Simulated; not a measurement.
# What other settings do to the phonons of LiGeF3 (model cell, started as cubic perovskite with Ge in the octahedra), part 2 of 2

Aim: a phonon run on LiGeF3 (model cell, started as cubic perovskite with Ge in the octahedra) at the usual settings, then tests of other inputs against it.

DFT r2SCAN, scalar-relativistic, plane waves, PAW; PAW set soft_1.

So far. Step 2 (Modes at Γ): Before it was imposed, the acoustic sum rule was missed by 2.3e-4 eV/Å² and the charge sum rule by 9.2e-4 e. Small misses are needed for a sound result but don't prove that mesh and cutoff are converged. The lowest optical mode is imaginary, 308.1i cm⁻¹, so the energy falls along it.

The structure was built from a prototype and need not be the compound's stable phase.

## Step 3: The dispersion

Stability and thermal properties need the whole zone. Linear response on a 2×2×2 q mesh gives force constants as far as a supercell of that size would, and the tensors from the zone-centre run are typed in so that the long-range dipole term is interpolated apart.

input.yaml

```yaml
crystal:
  lattice:
    - [4.3400973773, 0.0, 0.0]
    - [0.0, 4.3400973773, 0.0]
    - [0.0, 0.0, 4.3400973773]
  atoms:
    - { symbol: Li, position: [0.0, 0.0, 0.0] }
    - { symbol: Ge, position: [0.5, 0.5, 0.5] }
    - { symbol: F, position: [0.5, 0.5, 0.0] }
    - { symbol: F, position: [0.5, 0.0, 0.5] }
    - { symbol: F, position: [0.0, 0.5, 0.5] }
kpoints:
  mp_grid: { grid: [12, 12, 12] }
hamiltonian:
  xc: r2scan
  pseudopotentials: { kind: paw, paw: { folder: soft_1 } }
scf:
  occupations: { method: fixed }
output:
  eigenvalues: true
phonons:
  method: dfpt
  qmesh: [2, 2, 2]
  temperatures: { t_max: 1000, t_step: 50 }
  qpath:
    path:
      - [[0.0, 0.0, 0.0], [0.0, 0.5, 0.0], [0.5, 0.5, 0.0], [0.0, 0.0, 0.0], [0.5, 0.5, 0.5], [0.0, 0.5, 0.0]]
      - [[0.5, 0.5, 0.5], [0.5, 0.5, 0.0]]
    npoints: 10
  non_analytic_term:
    high_frequency_dielectric_tensor: [[3.4248, 0.0, 0.0], [0.0, 3.4248, 0.0], [0.0, 0.0, 3.4248]]
    born_effective_charges:
      - { species: Li, tensor: [[1.2413, 0.0, 0.0], [0.0, 1.2413, 0.0], [0.0, 0.0, 1.2413]] }
      - { species: Ge, tensor: [[3.7783, 0.0, 0.0], [0.0, 3.7783, 0.0], [0.0, 0.0, 3.7783]] }
      - { species: F, tensor: [[-0.3902, 0.0, 0.0], [0.0, -0.3902, 0.0], [0.0, 0.0, -4.2391]] }
      - { species: F, tensor: [[-0.3902, 0.0, 0.0], [0.0, -4.2391, 0.0], [0.0, 0.0, -0.3902]] }
      - { species: F, tensor: [[-4.2391, 0.0, 0.0], [0.0, -0.3902, 0.0], [0.0, 0.0, -0.3902]] }
    source: "zone-centre run at this cell"
```

Started as:

```
$ dft run input.yaml --threads 8 --pin off --max-ram 16384MiB --backend cpu --events-out ev --progress --plain --runs-dir out
```

Numbers of over 12 decimals in the logs are rounded to 6 here.

The program printed:

```text
[...]
Crystal: 5 atoms, lattice volume = 81.752 Å³
Basis set: ecut = 500 eV, 2103 PW (Γ), exchange–correlation on 320×320×320 points (1000 copies of the dense FFT grid, shifted against one another)
Bands: 24, of which v1, the nominal top of the filled ones, is band 19 counted from 1 (18 counted from 0)
Symmetry: 48 space group operations
k-points: 518 of 1728 (irreducible under 2 space group operations, time reversal used)
[...]
SCF iter   1: F=—  HF=-6940.836441 eV  |F-HF|=—  |Δ(HF+E_count)|=         —  Δρ=7.38e-2  dr2=4.75e0  dr2_τ=2.86e-2  ethr=3.10e-3  ⟨swp⟩=4.8  Hψ=51941  notcnv=0  defer=1410
[...]
SCF iter  13: F=-6938.892172 eV  HF=-6938.892172 eV  |F-HF|=9.09e-13  |Δ(HF+E_count)|=  6.37e-12  Δρ=2.32e-8  dr2=3.48e-13  dr2_τ=3.80e-14  ethr=1.00e-12  ⟨swp⟩=11.6  Hψ=65628  notcnv=0
SCF 1 converged in 13 iterations: F = -6938.892172 eV  dr2 = 3.48e-13
[...]
NSCF: frozen V_eff on 84 k-points
[...]
SCF converged after 13 iterations
Free energy (F): -6938.892172 eV
[...]
Internal energy: -6938.892172 eV  (E = F + TS)
E sigma→0 (E₀):  -6938.892172 eV
Fermi energy:    4.737982 eV
[...]
--- Band table (eV; the first three rows and the last of 518) ---
  k-point 0: bands = [... 15 lower, -1.3184, -1.3075, -1.3075, -1.3075, 6.1644, 10.2633, 10.2633, 10.2633, ... 1 higher]
  k-point 1: bands = [... 15 lower, -1.3143, -1.3106, -1.3106, -1.0403, 6.2176, 10.0035, 10.2681, 10.2681, ... 1 higher]
  k-point 2: bands = [... 15 lower, -1.3329, -1.3091, -1.3091, -0.4561, 6.3645, 9.4397, 10.2841, 10.2841, ... 1 higher]
  k-point 517: bands = [... 15 lower, -0.8871, -0.8871, -0.8871, 4.7380, 6.9069, 6.9069, 6.9069, 8.6974, ... 1 higher]
[...]
ASR residual: 2.251e-4 → 0.000e0 eV/Å²; symmetrization residual: 4.532e-6 eV/Å²
  ASR residual per site (eV/Å²): 2.25e-4 2.97e-5 7.32e-5 7.32e-5 7.32e-5
[...]
--- Phonons (arbitrary-q DFPT): 4 irreducible q on the 2×2×2 mesh ---
  q = [0.0000, 0.0000, 0.0000] (star 1, of the zone-centre solve; hermiticity 1.64e-6, symmetrization 9.89e-10): -308.10 -308.10 -308.10 -216.47 -216.47 -216.47 -83.78 -83.78 -83.78 0.00 0.00 0.00 155.43 155.43 155.43
  q = [0.0000, 0.0000, -0.5000] (star 3, 9 solved perturbations in 2646 linear systems a pass and spin channel, the states on 343 of 1728 k-point pairs; hermiticity 7.25e-7, symmetrization 2.79e-12): -295.58 -295.58 -206.77 -206.77 -95.75 -74.06 -74.06 -61.37 77.64 77.64 103.53 103.53 137.05 255.90 415.30
[...]
sum rule: each row above includes the acoustic sum rule's correction from the zone centre's row sums; it moved no ω² by more than (2.97 cm⁻¹)²
  mesh force constants: q→R imaginary residual 1.12e-17; ASR residual 2.251e-4 → 0.000e0 eV/Å²; symmetrization residual 5.329e-15 eV/Å²
  interpolated dispersion: 63 rows × 15 modes
  density of states and harmonic sums: on the 14×14×14 q-mesh, interpolated from the force constants of a 2×2×2 supercell (with the dipole–dipole term of supplied tensors)
  largest difference from the sums on the solved wave vectors: F 5.98e-2 eV, S 9.21e-5 and C_V 3.38e-5 eV/K
  zero-point energy: 0.087791 eV/cell   skipped modes (ω ≤ 0): 899, of them read as no rigid motion or as one in doubt: 896 (7.496e0 modes/cell left out, lowest -308.10 cm⁻¹)   left out of the sums: 5.00e-1 of the cell's modes: C_V's classical limit lies that fraction below 3 k_B per atom; for a crystal, a wire or a layer, F and S can be off by more, and a phonons.interpolated_qmesh denser along its periods is the remedy for the sampling
```

It took 10 min on 8 threads of AMD EPYC 7B13 (Zen 3), shared host; peak memory 10 GiB.

This step gave:

* sum-rule residual before enforcement: 2.25e-4 eV/Å²
* lowest frequency on the path: -308.1 cm⁻¹
* highest frequency on the path or at a solved wavevector: 425.9 cm⁻¹
* lowest mode on the q mesh (acoustic modes at Γ apart): -308.1 cm⁻¹

Frequencies (cm⁻¹) solved at each irreducible wavevector; negative means imaginary. Frequencies by wavevector, by row:

| q in reciprocal lattice units | star | mode 1 | mode 2 | mode 3 | mode 4 | mode 13 | mode 14 | mode 15 |
| --- | --- | --- | --- | --- | --- | --- | --- | --- |
| 0 0 0 | 1 | -308.1 | -308.1 | -308.1 | -216.5 | 155.4 | 155.4 | 155.4 |
| 0 0 -0.5 | 3 | -295.6 | -295.6 | -206.8 | -206.8 | 137.1 | 255.9 | 415.3 |
| 0 -0.5 -0.5 | 3 | -283.1 | -202.5 | -202.5 | -182.2 | 271.4 | 297.2 | 414.4 |
| -0.5 -0.5 -0.5 | 1 | -217.2 | -217.2 | -217.2 | -141.4 | 296.7 | 296.7 | 425.9 |

Symmetry leaves 4 wavevectors to solve. The lowest mode among them, the acoustic zeros apart, lies at Γ and is imaginary, 308.1i cm⁻¹, so the energy falls along it.

## Step 4: Test: a supercell key

The change under test: a supercell key. Against the base run the input also has no typed dielectric and Born tensors, no q mesh and a cap on SCF iterations.

This step: DFT r2SCAN, scalar-relativistic, plane waves, PAW.

input.yaml, the sections that differ from step 3:

```yaml
scf:
  occupations: { method: fixed }
  max_iter: 60
phonons:
  method: dfpt
  supercell: [2, 2, 2]
# crystal, kpoints, hamiltonian, output: as in step 3
```

The program printed:

```text
Error: invalid value for `phonons.supercell`: set with method: dfpt — a finite-displacement knob: the key is read under method: fd alone, which displaces atoms in that supercell; dfpt displaces nothing. How far the force constants reach is set under fd by supercell's repeats or qmesh's divisions, and under dfpt by the divisions of qmesh, the mesh of wave vectors that it solves, the costly one; without qmesh dfpt forms no density of states and no thermodynamic sums. Remove supercell
```

Run time: 0.04 s. Hardware: 8 threads; peak memory 0.04 GiB.

The program refused the input before any cycle.

The program's message: “Error: invalid value for `phonons.supercell`: set with method: dfpt — a finite-displacement knob: the key is read under method: fd alone, which displaces atoms in that supercell; dfpt displaces nothin …”

The fault put into the input: a supercell asked of linear response.

## Step 5: Outcome

```yaml
highest_optical_mode_at_the_zone_centre_no_lo_to_term_base: 155 cm⁻¹
lowest_optical_zone_centre_mode_base: -308 cm⁻¹
```

In words: With a supercell key the run was refused at the start: a supercell asked of linear response. The base run itself has imaginary modes: it ran to its end, but the structure is not a minimum. The q mesh stands for a supercell only 8.7 Å across, so branches between the solved wavevectors are rough. The starting cell was built on a prototype and not taken from a measurement, so the phase need not exist. These are harmonic frequencies at zero temperature: anharmonic shifts, linewidths and thermal expansion are left out.

[Logs are printed without paths, hosts, clocks, repeated set-up lines and the standing remarks that a program may print on its own settings, such as how far it seeks lower states.]

[Hosts, paths, dates, database ids (printed as entryN), source tags and the programs' standing remarks are cut or masked in the printed files.]
